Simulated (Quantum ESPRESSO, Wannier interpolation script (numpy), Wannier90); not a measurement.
# Turning the moments of 2H MoClBr monolayer, part 2 of 2

Aim: see how the Hall vector of 2H MoClBr monolayer follows the direction of the moments.

Quantum ESPRESSO and Wannier90; PBE with U = 1 eV on Mo, plane waves, spinors with spin–orbit coupling; Wannier interpolation.

So far. Step 3 (Relaxation): Over 4 geometries the lattice constant goes from 3.475 to 3.477 Å and the thickness between the outer atoms from 3.34 to 3.34 Å; the total force ends at 0.012 eV/Å. Step 4 (SCF on spinors, Quantum ESPRESSO): The run ends ferromagnetic, in the typed pattern.

## 9. SCF on spinors, Quantum ESPRESSO

Level of this step: PBE+U plane-wave DFT on spinors with spin-orbit coupling, PseudoDojo norm-conserving fully relativistic potentials (Quantum ESPRESSO).

The moments are set along another axis, and the chain is run anew.

Starting order: parallel moments, majority spin along (1.00, 0.00, 0.00).

Input file scf.in:

```
&control
  calculation = 'scf', prefix = 'w', outdir = './tmp', pseudo_dir = './pseudo'
/
&system
  ibrav = 0, nat = 3, ntyp = 3
  ecutwfc = 68
  occupations = 'smearing', smearing = 'fd', degauss = 0.003675
  nbnd = 39
  noncolin = .true., lspinorb = .true.
  starting_magnetization(1) = 0.214, angle1(1) = 90.0000, angle2(1) = 0.0000
/
&electrons
  conv_thr = 1e-09, mixing_beta = 0.4, mixing_mode = 'plain', electron_maxstep = 100
/
CELL_PARAMETERS angstrom
 3.47732989 0.00000000 0.00000000
 -1.73866495 3.01145602 0.00000000
 0.00000000 0.00000000 16.43000000
ATOMIC_SPECIES
 Mo 1.0 Mo.upf
 Cl 1.0 Cl.upf
 Br 1.0 Br.upf
ATOMIC_POSITIONS crystal
 Mo -0.00000000 -0.00000000 0.50857224
 Cl 0.33333333 0.66666667 0.59744964
 Br 0.33333333 0.66666667 0.39397811
K_POINTS automatic
 7 7 1 0 0 0
HUBBARD ortho-atomic
 U Mo-4d 1.0
```

Command:

```sh
$ OMP_NUM_THREADS=1 mpirun -n 4 pw.x -nk 4 -in scf.in > scf.out
```

Output:

```text
[excerpt: banner, timings and solver notes left out]
[banner, memory and clock lines left out]
     bravais-lattice index     =            0
     lattice parameter (alat)  =       6.5712  a.u.
     unit-cell volume          =    1161.0651 (a.u.)^3
     number of atoms/cell      =            3
     number of atomic types    =            3
     number of electrons       =        28.00
[...]
Note: The following floating-point exceptions are signalling: IEEE_UNDERFLOW_FLAG
Note: The following floating-point exceptions are signalling: IEEE_UNDERFLOW_FLAG
Note: The following floating-point exceptions are signalling: IEEE_UNDERFLOW_FLAG
Note: The following floating-point exceptions are signalling: IEEE_UNDERFLOW_FLAG
Note: The following floating-point exceptions are signalling: IEEE_UNDERFLOW_FLAG
Note: The following floating-point exceptions are signalling: IEEE_UNDERFLOW_FLAG
[key lines of the parts left out:]
total magnetization       =     1.99    -0.00     0.00 Bohr mag/cell
!    total energy              =    -204.75473687 Ry
the Fermi energy is     1.3817 ev
convergence has been achieved in  17 iterations
```

Run time: 4.3 min. Hardware: 4 MPI ranks of Arm Neoverse V1, shared host; 17 min of CPU time.

This step gave:

```
Fermi energy           : 1.382 eV
magnetization          : 1.99, 0, 0 μB
absolute magnetization : 2.06 μB
```

The run ends ferromagnetic, in the typed pattern.

## 10. Wannier90

Wannier90 is run for this member, with no localisation steps.

Input file w.win:

```
num_wann = 28
num_bands = 94
exclude_bands = 1-8
dis_win_max = 20.62
dis_froz_max = 3.29
dis_num_iter = 40
dis_conv_tol = 1e-7
dis_mix_ratio = 0.8
num_iter = 0
conv_tol = 1e-6
conv_window = 4
num_print_cycles = 50
guiding_centres = true
spinors = true
spn_formatted = true
write_u_matrices = true
begin projections
f=-0.000000,-0.000000,0.508572:s;d
f=0.333333,0.666667,0.597450:s;p
f=0.333333,0.666667,0.393978:s;p
end projections
begin unit_cell_cart
ang
 3.47732989 0.00000000 0.00000000
 -1.73866495 3.01145602 0.00000000
 0.00000000 0.00000000 16.43000000
end unit_cell_cart
begin atoms_frac
Mo -0.00000000 -0.00000000 0.50857224
Cl 0.33333333 0.66666667 0.59744964
Br 0.33333333 0.66666667 0.39397811
end atoms_frac
mp_grid = 5 5 1
begin kpoints
 0.0000000000 0.0000000000 0.0000000000
 0.0000000000 0.2000000000 0.0000000000
 0.0000000000 0.4000000000 0.0000000000
 ... (the rest of the uniform mesh)
end kpoints
```

Command:

```sh
$ OMP_NUM_THREADS=1 mpirun -n 4 wannier90.x w > wannier90.out
```

Output:

```text
[excerpt: banners, tables of k-points and intermediate centres left out]
                                    SYSTEM
                                    ------
                              Lattice Vectors (Ang)
                    a_1     3.477330   0.000000   0.000000
                    a_2    -1.738665   3.011456   0.000000
                    a_3     0.000000   0.000000  16.430000
                   Unit Cell Volume:     172.05210  (Ang^3)
                        Reciprocal-Space Vectors (Ang^-1)
                    b_1     1.806899   1.043214  -0.000000
[...]
 All done: wannier90 exiting
```

Wannier90's subspace iteration was stopped at its cap, which is common practice; the check of the interpolation is the first test of the model.

Numbers from this step:

* gauge-invariant spread: 30.71 Å²
* diagonal spread: 0.09413 Å²
* off-diagonal spread: 9.819 Å²
* total spread: 40.62 Å²

Interpolated by postw90 (geninterp) along a path through the zone, the model misses the run's bands near the Fermi energy by 12 meV r.m.s. (46 meV at most).

## 11. Interpolation on dense meshes

The same sums are made on Wannier90's model.

Input file berry.in:

```
seed = w
model = wannier90
reduce_mesh = true
fermi_energy = 1.37652
temperature = 300
threads = 4
moments = 1.435 0.000 0.000  0.006 0.000 0.000  0.110 -0.000 -0.000
meshes = 55 55 1  115 115 1  175 175 1
outer_window = -16.98 20.62
frozen_window = -16.98 3.29
broadening = 0.05
plane = -0.5 -0.5 -0.0  1 0 0  0 1 0
plane_points = 61
filled_bands = 20
```

Command:

```sh
$ python berry.py berry.in
```

Output:

```text
Wannier interpolation of Berry-phase quantities

 bands 94, functions 28, k-points 25 (5 5 1), neighbours 8
 states in the outer window: 76 to 93; frozen: 25 to 27
 subspace: Omega_I = 30.7062 A^2 [...]; least singular value of the projections 2.10e-01; [...]; share on the trial orbitals 0.9460
 total spread 40.6188 A^2
   n      centre (A)                     spread (A^2)
   1   -0.0040    0.0121    7.4635     2.6138
   2    0.0039    0.0121    7.4635     2.6138
   3   -0.0001   -0.0003    8.3616     1.4567
   4    0.0001   -0.0003    8.3616     1.4567
   5    0.0006    0.0015    8.3429     1.4472
   6   -0.0006    0.0015    8.3429     1.4472
[...]
sums are averaged over 2 operations of the point group (0 with time reversal)
 model ready after 1 s

 anomalous Hall conductivity at the Fermi level (S/cm)
   mesh            T = 0: yz          zx          xy    |  T: yz          zx          xy       seconds   points summed
   55   55    1          0.0         0.0         0.0  |         0.0         0.0         0.0       1.4      3025
  115  115    1          0.0         0.0         0.0  |         0.0         0.0         0.0       2.9      6900
  175  175    1          0.0         0.0         0.0  |         0.0         0.0         0.0       6.6     15750
 mesh 55 55 1: spin Hall z:xy x:yz y:zx       6.3      -1.6       0.1; orbital     137.3     -83.6      55.6; Nernst   0.000   0.000   0.000
 mesh 115 115 1: spin Hall z:xy x:yz y:zx       6.3      -1.6       0.1; orbital     137.2     -83.6      55.5; Nernst   0.000   0.000   0.000
 mesh 175 175 1: spin Hall z:xy x:yz y:zx       6.3      -1.6       0.1; orbital     137.2     -83.6      55.5; Nernst   0.000   0.000   0.000
 largest part removed by the averaging on the shifted mesh 55 55 1 (noise of model and mesh): ahc 0, shc 0, ohc 0

 at the Fermi level, T = 300 K: states below 19.992, density of states 0.297 /eV a cell
[...]
plasma energies xx yy zz (eV):    0.286    0.285    0.000
 spin moment of the model (muB):    1.984    0.000    0.000
 orbital moment about the atoms (muB):  -0.1028   0.0000   0.0000
 spin Hall conductivity ((hbar/e) S/cm); rows current, columns field
   x        -0.1        0.0        0.0
             0.0        0.1       -1.6
             0.0        1.7        0.0
   y         0.0        5.8        1.5
             5.8        0.0        0.0
             0.1        0.0        0.0
   z         0.0        6.3        0.0
            -6.8        0.0        0.0
            -0.1        0.0        0.0
 orbital (atom-centred) Hall conductivity ((hbar/e) S/cm); rows current, columns field
   x       -67.3        0.0        0.0
             0.0       66.9      -83.6
             0.0      -55.2        0.1
   y         0.0       68.2       83.8
            67.9        0.0        0.0
            55.5        0.0        0.0
   z         0.0      137.2       -0.1
          -138.0        0.0        0.0
             0.4        0.0        0.0
 Berry curvature dipole D_ab:   0.0000   0.0001  -0.0001  -0.0001   0.0000   0.0000   0.0000   0.0000   0.0000

[...]
curvature map on 61 x 61 points: largest |Omega| x y z (A^2)        1.0        0.9       19.0

 hybrid Wannier centres of the lowest 20 bands of the model
   normal  place   least direct gap (eV)   Chern number
   b3      0.0          0.521                  0

 done after 15 s
```

Run time: 15 s. Hardware: 4 threads; peak memory 0.19 GiB.

The coarse mesh showed a gap, so the Fermi energy was left as typed; on the dense mesh the bands cross it and the electron count is off, so these sums are not taken as properties.

This step gave:

- least singular value of the projections: 0.2099
- miss along the path near the Fermi energy, r.m.s.: 0.0121 eV
- miss along the path near the Fermi energy, largest: 0.0464 eV

## 12. Summary of results

```json
{"comparison": "none obtained"}
```

What this shows: Fewer than two runs gave values that stand (spin along (0.00, 0.00, 1.00): the electron count at the typed Fermi energy is off and spin along (1.00, 0.00, 0.00): the electron count at the typed Fermi energy is off), so the series gives no comparison.

[Logs and program files are shortened in this print: banners, set-up blocks, solver, clock and traceback lines can be left out without a mark of their own.]

[Logs are printed without paths, hosts, clocks, repeated set-up lines and the standing remarks that a program may print on its own settings, such as how far it seeks lower states.]

[Hosts, paths, dates, database ids (printed as entryN), source tags and the programs' standing remarks are cut or masked in the printed files.]

[Where a cell is said to come from a database of computed structures, the database is the Materials Project.]

[Lattice constants of own cells that a recipe calls measured were typed without a cited source.]

[This study's Quantum ESPRESSO runs used version 7.5.]
